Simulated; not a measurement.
# C(111) with OH on 25 % of the top atoms and H on the rest: bands and core levels, part 3 of 4

Aim: core-level components, unfolded bands and work function of C(111) with OH on 25 % of the top atoms and H on the rest.

DFT, PBE, plane-wave PAW, scalar-relativistic; PAW set soft_1.

So far, gap on the k-mesh (eV): step 2 (relaxation) 2.86.

## Step 3: Layer-resolved bands, DOS and potential (continued)

Simulated valence spectra by photon energy, shown to 13 eV, since a deeper line would dwarf them at some energies; the 100 % can be that line's tail at the edge; this run's widths, added to any smearing of the DOS itself: Gaussian 0.2 eV, Lorentzian 0.05 eV. Intensity against binding energy, zero at the valence-band maximum; values in % of the maximum within 13 eV:

```tsv
binding energy (eV)	21.2 eV	40.8 eV	150 eV	1486.7 eV	9251.7 eV
-1.0	0.204	0.215	0.217	0.105	0.0767
-0.5	0.326	0.332	0.322	0.139	0.0945
0.0	3.69	3.20	2.63	0.691	0.227
0.5	5.26	4.70	4.09	1.45	0.800
1.0	14.3	13.1	11.3	3.43	1.56
1.5	40.3	40.2	36.7	11.8	5.98
2.0	52.9	63.3	64.1	18.1	7.35
2.5	67.6	79.9	81.6	25.1	11.8
3.0	67.0	68.9	65.3	21.2	10.8
3.5	64.4	66.1	65.0	26.1	16.8
4.0	73.8	76.0	74.7	32.8	23.1
4.5	96.2	98.0	99.3	49.4	37.5
5.0	89.0	88.8	88.1	45.7	35.2
5.5	57.1	57.8	58.2	29.6	22.8
6.0	79.5	76.3	76.7	46.4	38.3
6.5	41.6	42.7	45.2	26.9	22.3
7.0	46.8	45.6	49.8	36.5	32.5
7.5	59.6	58.2	62.0	45.9	41.1
8.0	55.6	55.4	62.2	49.4	45.0
8.5	35.3	40.1	46.9	34.1	30.3
9.0	29.7	36.3	48.4	42.7	40.1
9.5	8.96	10.7	14.4	13.7	13.0
10.0	36.3	39.1	60.2	75.5	76.1
10.5	30.7	33.8	50.2	58.2	57.9
11.0	45.1	50.1	76.3	93.1	93.1
11.5	-	35.9	56.8	72.3	72.9
12.0	-	17.1	26.1	32.8	33.1
12.5	-	13.5	25.2	35.9	36.8
```

Maxima picked by a test of local sharpness, so broad peaks and shoulders can be missing; peaks within 0.45 eV of a curve's cut are left out. Valence peaks, by row, the first 40 of 69 rows:

```tsv
photon energy (eV)	binding energy (eV)	height (% of the maximum within 13 eV)	main shell	its share (%)
21.2	10.32	39.19	C 2p	77.41
21.2	10.07	40.41	C 2p	82.11
21.2	8.216	63.24	C 2p	81.88
21.2	7.566	61.43	C 2p	86.73
21.2	6.816	51.1	C 2p	83.7
21.2	6.016	79.99	C 2p	89.53
21.2	4.866	100	C 2p	84.2
21.2	4.416	97.78	C 2p	80.18
21.2	3.466	65.07	C 2p	87.28
21.2	2.866	71.24	C 2p	85.51
21.2	2.466	68.88	C 2p	76.38
21.2	1.966	53.32	C 2p	75.85
21.2	1.466	41.47	C 2p	84.65
40.8	21.57	43.88	O 2s	53.78
40.8	10.97	54.14	C 2p	65.98
40.8	10.32	43.6	C 2p	59.28
40.8	10.07	43.72	C 2p	64.9
40.8	8.766	44.67	O 2p	47.4
40.8	8.216	66.36	C 2p	68.46
40.8	7.566	59.87	C 2p	77.52
40.8	6.816	51.25	C 2p	70.13
40.8	6.066	77	C 2p	79.42
40.8	4.866	100	C 2p	72.37
40.8	4.466	99.15	C 2p	66.63
40.8	3.516	66.65	C 2p	70.65
40.8	2.866	74.41	C 2p	69.15
40.8	2.416	83.37	C 2p	51.22
150	21.57	214.3	O 2s	84.76
150	15.52	75.3	C 2s	79.93
150	14.62	99.79	C 2s	79.87
150	11.62	65.55	C 2s	60.79
150	10.97	82.13	C 2s	55.89
150	10.32	65.98	C 2s	52.55
150	10.07	67.36	C 2s	56.79
150	8.216	75.66	C 2p	45.23
150	6.016	76.99	C 2p	60.74
150	4.816	99.25	C 2p	54.19
150	4.516	100	C 2p	49.69
150	3.566	66.07	C 2p	53.63
150	2.866	71.29	C 2p	55.54
```

From the valence-band maximum. Planar mean, electrostatic potential against z:

```tsv
z (Å)	planar mean, electrostatic potential (eV)
0.0	3.94
0.5	3.82
1.0	3.70
1.5	3.68
2.0	3.68
2.5	3.68
3.0	3.68
3.5	3.68
4.0	3.68
4.5	3.67
5.0	3.66
5.5	3.61
6.0	3.40
6.5	2.38
7.0	-0.828
7.5	-1.60
8.0	-13.6
8.5	-18.2
9.0	-7.49
9.5	-1.76
10.0	-12.6
10.5	-18.8
11.0	-9.07
11.5	-1.11
12.0	-11.2
12.5	-19.2
13.0	-10.1
13.5	-0.533
14.0	-1.67
14.5	0.433
15.0	3.51
15.5	4.09
16.0	4.18
16.5	4.20
17.0	4.20
17.5	4.20
18.0	4.20
18.5	4.20
19.0	4.20
19.5	4.20
20.0	4.20
20.5	4.19
21.0	4.07
```

The intensity has structure finer than the step of the table below, so its rows give means over 1 eV, whole bins alone (the curve runs from -23.4 to 1.46 eV). Peaks (eV: height): O K -10.3: 19.5, -8.7: 50.3, -4.5: 71.4, -2.3: 99.7; O K, E along x -21.5: 13.5, -8.7: 60.9, -4.4: 93.6, -2.3: 68.5; O K, E along y -2.3: 222; O K, E along z -10.3: 39.7, -8.7: 71.5, -6.2: 40.2, -4.6: 70.7; C K -10.9: 46.5, -7.5: 62.8, -5.9: 87.7, -4.8: 99.9.

Shapes are the site's partial DOS without matrix elements, which overweights lines from ligand s bands. The intensity by emission energy less the core level's binding energy, zero at the valence-band maximum; means over each step; 7 of 8 lines; values in % of the unpolarised maximum:

```tsv
emission energy less the core level's binding energy (eV)	O K	O K, E along x	O K, E along y	O K, E along z	C K	C K, E along x	C K, E along y
-22	3.32	4.57	1.30	4.08	1.36	0.712	0.715
-21	2.08	2.88	0.832	2.54	0.948	0.538	0.538
-20	0.255	0.426	0.157	0.182	2.26	1.98	1.97
-19	0.300	0.415	0.169	0.315	4.62	4.78	4.77
-18	0.534	0.626	0.265	0.710	8.30	8.45	8.43
-17	0.752	0.685	0.314	1.26	10.2	11.4	11.4
-16	1.45	1.15	0.520	2.67	14.7	15.8	15.8
-15	2.11	1.49	0.694	4.13	15.2	17.0	17.0
-14	2.65	1.70	0.784	5.47	13.7	15.7	15.6
-13	3.77	2.06	0.839	8.40	13.7	16.8	16.6
-12	5.75	4.09	1.74	11.4	22.2	25.6	25.3
-11	13.5	10.2	3.97	26.3	36.4	32.2	32.3
-10	13.2	10.3	4.10	25.3	26.9	25.2	25.6
-9	34.9	40.2	12.7	51.8	25.8	26.4	26.2
-8	27.2	24.2	13.3	44.1	55.9	48.8	49.4
-7	24.1	32.4	17.2	22.6	54.5	52.6	52.4
-6	34.2	42.5	27.4	32.6	75.9	75.9	76.1
-5	56.9	74.3	41.9	54.5	85.4	78.9	79.5
-4	59.4	77.5	64.6	36.3	80.8	79.3	79.6
-3	59.0	49.7	115	12.8	70.9	73.4	71.3
-2	70.8	47.9	154	10.2	50.4	48.6	48.8
-1	11.0	7.52	21.5	3.92	22.2	25.8	26.4
0	1.39	1.11	2.66	0.409	4.95	6.97	7.11
```

Recipe: projected DOS times atomic cross section and asymmetry factor (unpolarised light, 54.7° from the beam), occupied states only, Fermi edge at 77 K, a Lorentzian width of 0.05 eV growing by 0 eV per eV of binding energy, and a resolution of 0.2 eV. Each atom is damped by exp[−depth/(λ cos θ)], θ = 30° from the normal, λ from the universal curve. Curves are cut 10 eV under the photon energy, above any shell that the free atom's threshold puts out of reach, or at the lower edge of the window: 11.2 eV at 21.2 eV, 23.5 eV at 40.8 eV, 23.5 eV at 150 eV, 23.5 eV at 1486.7 eV and 23.5 eV at 9251.7 eV. Matrix elements of the solid and inelastic losses aren't modelled, nor non-dipole terms, which matter above 3 keV.

How the area divides among the shells (%):

```tsv
shell	21.2 eV	40.8 eV	150 eV	1486.7 eV	9251.7 eV
O 2s	0.0	1.6	8.9	18.6	22.3
O 2p	9.3	19.2	17.7	3.7	0.7
H 1s	5.3	2.7	0.9	0.2	0.1
C 2s	2.1	13.0	38.0	70.4	75.6
C 2p	83.2	63.4	34.5	7.1	1.2
```

Regions along c: top from 12.3 to 18.5 Å, middle from 9.2 to 12.3 Å, bottom from 3.0 to 9.2 Å. The top region's edge passes close to a layer, so the weights are only a guide.

States with weight above 0.08 nearest the zero at K of the zone, within the window kept, -6.5 to 7.3 eV (levels that the program groups as degenerate share a row):

```tsv
E (eV)	weight, total	weight, top	weight, middle	weight, bottom
-5.08	0.50	0.06	0.25	0.18
-4.95	0.47	0.02	0.13	0.32
-4.92	0.51	0.04	0.27	0.20
-4.89	0.36	0.09	0.24	0.04
-4.84	0.24	0.03	0.06	0.15
-4.58	0.47	0.16	0.19	0.12
-4.36	0.21	0.11	0.06	0.04
-3.56	0.08	0.07	0.01	0.00
-2.43	0.20	0.17	0.02	0.00
4.51	0.11	0.10	0.02	0.00
```

States with weight above 0.08 nearest the zero at Γ of the zone, within the window kept, -6.5 to 7.3 eV (levels that the program groups as degenerate share a row):

```tsv
E (eV)	weight, total	weight, top	weight, middle	weight, bottom
-2.38	0.24	0.16	0.08	0.01
-2.01	0.99	0.16	0.67	0.17
-1.94	0.89	0.09	0.60	0.20
-1.47	0.95	0.21	0.43	0.31
-1.08	0.99	0.33	0.21	0.45
-1.01	0.96	0.31	0.20	0.45
-0.03	1.00	0.17	0.47	0.35
0.00	0.99	0.19	0.47	0.33
2.86	0.99	0.05	0.04	0.81
3.14	0.83	0.71	0.02	0.04
```

States with weight above 0.08 nearest the zero at M of the zone, within the window kept, -6.5 to 7.3 eV (levels that the program groups as degenerate share a row):

```tsv
E (eV)	weight, total	weight, top	weight, middle	weight, bottom
-4.44	0.22	0.08	0.04	0.09
-4.24	0.33	0.11	0.06	0.16
-4.11	0.42	0.15	0.08	0.20
-3.51	0.35	0.11	0.12	0.12
-3.40	0.37	0.04	0.18	0.14
-3.05	0.24	0.05	0.12	0.08
-3.02	0.30	0.06	0.15	0.10
-2.94	0.31	0.06	0.15	0.10
-2.87	0.40	0.10	0.19	0.11
-2.38	0.26	0.16	0.08	0.02
```

The largest force component on a free atom is 0.010 eV/Å, so the atoms are at rest for these settings too.

## Step 4: Z+1 stand-in on atom 6

System of this step: H8C23NO. The cell holds 33 atoms: 8 H, 1 O, 1 N and 23 C. Cell: a = 5.044 Å, b = 5.044 Å, c = 21.514 Å, α = 90.0°, β = 90.0°, γ = 60.0°. It derives from C. Regions: ad, 5 atoms (1 O and 4 H); L1, 4 atoms (1 N and 3 C); L2, 4 atoms (4 C); L3, 4 atoms (4 C); mid, 4 atoms (4 C); rest, 12 atoms (8 C and 4 H). Vacuum lies along c.

An atom with a screened core hole acts much like the next element, so total energies with that element on different sites give core-level shifts.

The input, input.yaml:

```yaml
crystal:
  lattice:
    - [5.044499777, 0.0, 0.0]
    - [2.5222498885, 4.3686649563, 0.0]
    - [0.0, 0.0, 21.5136689229]
  atoms:
    - { symbol: H, position: [0.0995278471, 0.0855132236, 0.6759612132] }
    - { symbol: O, position: [-0.0110002066, -0.0106853473, 0.6594640159] }
    - { symbol: H, position: [0.5057942567, -0.0003999929, 0.6428522553] }
    - { symbol: H, position: [-0.0004334381, 0.5051243896, 0.6428416199] }
    - { symbol: H, position: [0.4994900669, 0.4988412931, 0.6428378978] }
    - { symbol: "N", position: [-0.0005089176, -0.0006588685, 0.5925499687] }
    - { symbol: C, position: [0.499575412, 0.0003351532, 0.5915054069] }
    - { symbol: C, position: [0.000403464, 0.499436586, 0.5915128326] }
    - { symbol: C, position: [0.4997971995, 0.4995934967, 0.5916505983] }
    - { symbol: C, position: [0.8327196616, 0.3336647001, 0.5689097471] }
    - { symbol: C, position: [0.3333705858, 0.3333083285, 0.5686395643] }
    - { symbol: C, position: [0.8330528083, 0.8328757397, 0.5688376402] }
    - { symbol: C, position: [0.3337831796, 0.8325661378, 0.5689309566] }
    - { symbol: C, position: [0.8336965346, 0.3326614698, 0.4967360404] }
    - { symbol: C, position: [0.333311282, 0.3332586818, 0.4966221269] }
    - { symbol: C, position: [0.8336693126, 0.8336363527, 0.4967075825] }
    - { symbol: C, position: [0.3327074054, 0.8336585463, 0.496742375] }
    - { symbol: C, position: [0.1666618084, 0.1666332038, 0.4727253679] }
    - { symbol: C, position: [0.6666647062, 0.1666978666, 0.4727298816] }
    - { symbol: C, position: [0.1667313956, 0.6666301092, 0.4727339065] }
    - { symbol: C, position: [0.6666733907, 0.6666366286, 0.4728963346] }
    - { symbol: C, position: [0.166666667, 0.166666667, 0.400901033] }
    - { symbol: C, position: [0.666666667, 0.166666667, 0.400901033] }
    - { symbol: C, position: [0.166666667, 0.666666667, 0.400901033] }
    - { symbol: C, position: [0.666666667, 0.666666667, 0.400901033] }
    - { symbol: C, position: [0.0, 0.0, 0.376969639] }
    - { symbol: C, position: [0.5, 0.0, 0.376969639] }
    - { symbol: C, position: [0.0, 0.5, 0.376969639] }
    - { symbol: C, position: [0.5, 0.5, 0.376969639] }
    - { symbol: H, position: [0.0, 0.0, 0.325374534] }
    - { symbol: H, position: [0.5, 0.0, 0.325374534] }
    - { symbol: H, position: [0.0, 0.5, 0.325374534] }
    - { symbol: H, position: [0.5, 0.5, 0.325374534] }
kpoints:
  mp_grid: { grid: [6, 6, 1] }
scf:
  occupations: { method: fermi_dirac, width: 0.02 }
  n_extra_bands: 25
hamiltonian:
  xc: pbe
  pseudopotentials: { kind: paw, paw: { folder: soft_1 } }
output:
  forces: true
  write_potential: true
  volumetric_format: []
efield:
  axis: 3
  dipole_correction: true
```

The run is started by

```sh
$ dft run input.yaml --threads 4 --pin off --max-ram 11264MiB --backend cpu --events-out ev --progress --plain --runs-dir out
```

Numbers of over 12 decimals in the logs are rounded to 6 here.

The program printed:

```text
[...]
Crystal: 33 atoms, lattice volume = 474.112 Å³
Basis set: ecut = 420 eV, 9317 PW (Γ), exchange–correlation on 72×72×288 points (8 copies of the dense FFT grid, shifted against one another)
Bands: 81, of which v1, the nominal top of the filled ones, is band 56 counted from 1 (55 counted from 0)
Symmetry: 1 space group operations
[...]
k-points: 20 of 36 (time reversal used)
[...]
SCF iter   1: F=—  HF=-6854.635849 eV  |F-HF|=—  |Δ(HF+E_count)|=         —  Δρ=8.88e-2  dr2=3.65e1  ethr=3.10e-3  p=0.000 e·Å  D=2.88e-7 V/Å  ΔV_dip=-0.00 eV  dr2_dipole=2.27e-1  V_vac-E_F(+/−)=3.98/3.98 eV  ⟨swp⟩=8.7  Hψ=10025  notcnv=0  defer=169
[...]
SCF iter  21: F=-6843.491709 eV  HF=-6843.491709 eV  |F-HF|=1.96e-8  |Δ(HF+E_count)|=   3.55e-8  Δρ=2.55e-6  dr2=6.49e-8  ethr=9.01e-11  p=-0.116 e·Å  D=-4.44e-2 V/Å  ΔV_dip=0.95 eV  dr2_dipole=1.54e-8  V_vac-E_F(+/−)=2.92/1.96 eV  ⟨swp⟩=37.0  Hψ=21147  notcnv=0
WARN: efield: at this solve's end the planar-averaged density reaches 1.17e-4 e/Å³ inside the ramp window [0.9042, 0.0971] (bound 1e-5 e/Å³); the window's nearer edge stands 4.91 Å from this solve's nearest atom along the axis. Its work functions, free energy, forces, stress, dipole, levels and responses can be off, and this figure does not tell by how much. The cell may have no vacuum along `efield.axis`. A short vacuum, a low `basis.ecutwfc` or `basis.ecutrho_ratio` and negative occupations (`scf.occupations.method`) can put density there. See the manual's quickstart, § The vacuum guard
SCF 1 converged in 21 iterations: F = -6843.491709 eV  dr2 = 6.49e-8
[...]
SCF converged after 21 iterations
Free energy (F): -6843.491709 eV
[...]
Internal energy: -6843.481057 eV  (E = F + TS)
E sigma→0 (E₀):  -6843.486383 eV
Entropy (-TS):   -0.010652 eV (-0.323 meV/atom)
Fermi energy:    3.950196 eV
Dipole field:    D = -0.044278 V/Å  (p = -0.116013 e·Å, saw-weighted, corrected)
Work function:   Φ+ = 2.9205 eV   Φ− = 1.9652 eV (in doubt: plateau slope 1.9e-2 eV/Å)
[...]
Vacuum region:   at the solve's end the planar-averaged density reaches 1.17e-4 e/Å³ inside the ramp window [0.9042, 0.0971] (bound 1e-5 e/Å³)
[...]
--- Forces (eV/Å), atoms counted from 1 ---
  atom   1  H      0.97999690     0.52653866     0.86171159
  atom   2  O     -1.25422503    -0.67178031     3.26163848
  atom   3  H     -0.06028017     0.05416245     0.23160589
  atom   4  H      0.01959602    -0.07450664     0.22556735
  atom   5  H     -0.02923813    -0.01656949     0.21574103
  atom   6  N      0.24205246     0.13343917    -3.58421907
  atom   7  C      0.03265089     0.21471961     0.44465622
  atom   8  C      0.20500300    -0.08852833     0.45719243
  atom   9  C     -0.26823797    -0.15570724     0.49909020
  atom  10  C      0.01403871     0.95434326    -0.80607320
  atom  11  C     -0.01343091    -0.00905726    -0.29493768
  atom  12  C     -0.74771241    -0.42892216    -0.79462827
  atom  13  C      0.83150766    -0.46007082    -0.79893126
  atom  14  C     -0.00127804    -0.40843114     0.08822684
  atom  15  C      0.00740190     0.00509925     0.04564423
  atom  16  C      0.39533174     0.22631704     0.10892393
  atom  17  C     -0.35570514     0.20272628     0.08776844
  atom  18  C      0.07235601     0.04107459    -0.06877974
  atom  19  C     -0.07322454     0.03538005    -0.08595047
  atom  20  C     -0.00559266    -0.08096740    -0.08803186
  atom  21  C      0.00485656     0.00319224     0.18756671
  atom  22  C     -0.01822584    -0.01257928    -0.89247312
  atom  23  C      0.01606772    -0.00479411    -0.89413783
  atom  24  C      0.00589221     0.01505672    -0.89332937
  atom  25  C     -0.00271119    -0.00135575    -0.91611300
  atom  26  C      0.00012038    -0.00004973     0.67744015
  atom  27  C     -0.00075807     0.01637716     0.72366556
  atom  28  C      0.01396633    -0.00883664     0.72480198
  atom  29  C     -0.01197101    -0.00682686     0.72346817
  atom  30  H     -0.00062947    -0.00049530     0.13935198
  atom  31  H      0.00117773    -0.00830797     0.13881690
  atom  32  H     -0.00654341     0.00503765     0.13903448
  atom  33  H      0.00765529     0.00427170     0.13614392
  max |Σ_I F_I| component: 4.52e-4 eV/Å
--- Band table (eV; the first three rows and the last of 20) ---
  k-point 0: bands = [... 52 lower, -1.4679, -0.1439, -0.1396, 3.4891, 3.6986, 3.8098, 5.0434, 5.1409, ... 21 higher]
  k-point 1: bands = [... 52 lower, -1.6205, -0.8543, -0.4088, 3.6541, 3.9616, 4.0738, 5.0298, 5.4215, ... 21 higher]
  k-point 2: bands = [... 52 lower, -2.3362, -1.6934, -1.0693, 3.9528, 4.4123, 4.5199, 4.9160, 5.7033, ... 21 higher]
  k-point 19: bands = [... 52 lower, -2.0418, -1.8733, -1.7727, 4.2734, 4.5367, 5.0205, 5.1909, 5.2625, ... 21 higher]
```

It took 2 min on 4 threads of Intel Xeon at 2.50GHz (Skylake/Cascade Lake), shared host; peak memory 1.4 GiB.

This run has no spin polarisation although its electron count is odd.

Numbers from this step:

| Property | Result |
| --- | --- |
| free energy | -6843.4917 eV |
| energy at zero smearing | -6843.4864 eV |
| smearing term TS | 0.01065 eV |
| Fermi energy | 3.950 eV |

## Step 5: Z+1 stand-in on atom 9

System of this step: H8C23NO. The cell holds 33 atoms: 8 H, 1 O, 23 C and 1 N. Its edges and angles: a = 5.044 Å, b = 5.044 Å, c = 21.514 Å, α = 90.0°, β = 90.0°, γ = 60.0°. It derives from C. Regions: ad, 5 atoms (1 O and 4 H); L1, 4 atoms (3 C and 1 N); L2, 4 atoms (4 C); L3, 4 atoms (4 C); mid, 4 atoms (4 C); rest, 12 atoms (8 C and 4 H). Vacuum lies along c.

The same swap on atom 9.

input.yaml, as its differences from that of step 4:

```diff
@@ -11,6 +11,6 @@
     - { symbol: H, position: [0.4994900669, 0.4988412931, 0.6428378978] }
-    - { symbol: "N", position: [-0.0005089176, -0.0006588685, 0.5925499687] }
+    - { symbol: C, position: [-0.0005089176, -0.0006588685, 0.5925499687] }
     - { symbol: C, position: [0.499575412, 0.0003351532, 0.5915054069] }
     - { symbol: C, position: [0.000403464, 0.499436586, 0.5915128326] }
-    - { symbol: C, position: [0.4997971995, 0.4995934967, 0.5916505983] }
+    - { symbol: "N", position: [0.4997971995, 0.4995934967, 0.5916505983] }
     - { symbol: C, position: [0.8327196616, 0.3336647001, 0.5689097471] }
```

The program printed:

```text
[...]
Crystal: 33 atoms, lattice volume = 474.112 Å³
Basis set: ecut = 420 eV, 9317 PW (Γ), exchange–correlation on 72×72×288 points (8 copies of the dense FFT grid, shifted against one another)
Bands: 81, of which v1, the nominal top of the filled ones, is band 56 counted from 1 (55 counted from 0)
Symmetry: 1 space group operations
[...]
k-point 1: bands = [... 52 lower, -1.6720, -0.8551, -0.4172, 3.7529, 4.0286, 4.0858, 5.2185, 5.4801, ... 21 higher]
  k-point 2: bands = [... 52 lower, -2.0947, -1.7523, -1.0767, 4.0991, 4.4131, 4.5220, 5.3309, 5.6039, ... 21 higher]
  k-point 19: bands = [... 52 lower, -2.0967, -1.8124, -1.7754, 4.0565, 4.6339, 4.9270, 5.2433, 5.2821, ... 21 higher]
[key lines of the parts left out:]
SCF converged after 19 iterations
Free energy (F): -6844.748423 eV
Fermi energy:    4.015170 eV
Dipole field:    D = -0.037518 V/Å  (p = -0.098300 e·Å, saw-weighted, corrected)
Work function:   Φ+ = 2.8232 eV   Φ− = 2.0135 eV (in doubt: plateau slope 1.9e-2 eV/Å)
```

It took 1.9 min on 4 threads; peak memory 1.4 GiB.

Numbers from this step:

- free energy: -6844.7484 eV
- energy at zero smearing: -6844.7449 eV
- smearing term TS: 0.006956 eV
- Fermi energy: 4.015 eV

## Step 6: Z+1 stand-in on atom 10

System of this step: H8C23NO. The cell holds 33 atoms: 8 H, 1 O, 23 C and 1 N. Cell: a = 5.044 Å, b = 5.044 Å, c = 21.514 Å, α = 90.0°, β = 90.0°, γ = 60.0°. It derives from C. Regions: ad, 5 atoms (1 O and 4 H); L1, 4 atoms (4 C); L2, 4 atoms (1 N and 3 C); L3, 4 atoms (4 C); mid, 4 atoms (4 C); rest, 12 atoms (8 C and 4 H). Vacuum lies along c.

The same swap on atom 10.

input.yaml, as its differences from that of step 5:

```diff
@@ -14,4 +14,4 @@
     - { symbol: C, position: [0.000403464, 0.499436586, 0.5915128326] }
-    - { symbol: "N", position: [0.4997971995, 0.4995934967, 0.5916505983] }
-    - { symbol: C, position: [0.8327196616, 0.3336647001, 0.5689097471] }
+    - { symbol: C, position: [0.4997971995, 0.4995934967, 0.5916505983] }
+    - { symbol: "N", position: [0.8327196616, 0.3336647001, 0.5689097471] }
     - { symbol: C, position: [0.3333705858, 0.3333083285, 0.5686395643] }
```

The program printed:

```text
[...]
Crystal: 33 atoms, lattice volume = 474.112 Å³
Basis set: ecut = 420 eV, 9317 PW (Γ), exchange–correlation on 72×72×288 points (8 copies of the dense FFT grid, shifted against one another)
Bands: 81, of which v1, the nominal top of the filled ones, is band 56 counted from 1 (55 counted from 0)
Symmetry: 1 space group operations
[...]
k-point 1: bands = [... 52 lower, -1.6864, -0.8697, -0.4240, 3.8875, 4.0158, 4.1240, 5.0800, 5.5842, ... 21 higher]
  k-point 2: bands = [... 52 lower, -2.2921, -1.7767, -1.0881, 4.1131, 4.5087, 4.6118, 5.0502, 5.7490, ... 21 higher]
  k-point 19: bands = [... 52 lower, -2.0514, -1.9173, -1.7703, 4.4936, 4.7101, 5.0573, 5.3275, 5.3635, ... 21 higher]
[key lines of the parts left out:]
SCF converged after 20 iterations
Free energy (F): -6844.378127 eV
Fermi energy:    4.110079 eV
Dipole field:    D = -0.016399 V/Å  (p = -0.042967 e·Å, saw-weighted, corrected)
Work function:   Φ+ = 2.5119 eV   Φ− = 2.1572 eV (in doubt: plateau slope 1.7e-2 eV/Å)
```

Elapsed: 2 min, on 4 threads; peak memory 1.4 GiB; 6.1 min of CPU time.

Numbers from this step:

```yaml
free_energy: -6844.3781 eV
energy_at_zero_smearing: -6844.3724 eV
smearing_term_ts: 0.01143 eV
fermi_energy: 4.110 eV
```

(Part 3 of 4 ends here.)

[Logs are printed without paths, hosts, clocks, repeated set-up lines and the standing remarks that a program may print on its own settings, such as how far it seeks lower states.]

[Hosts, paths, dates, database ids (printed as entryN), source tags and the programs' standing remarks are cut or masked in the printed files.]

[Maps of the electrostatic potential energy from the program leave out the sawtooth potential of an applied field or a dipole correction, so their vacuum need not be flat; work functions include it.]
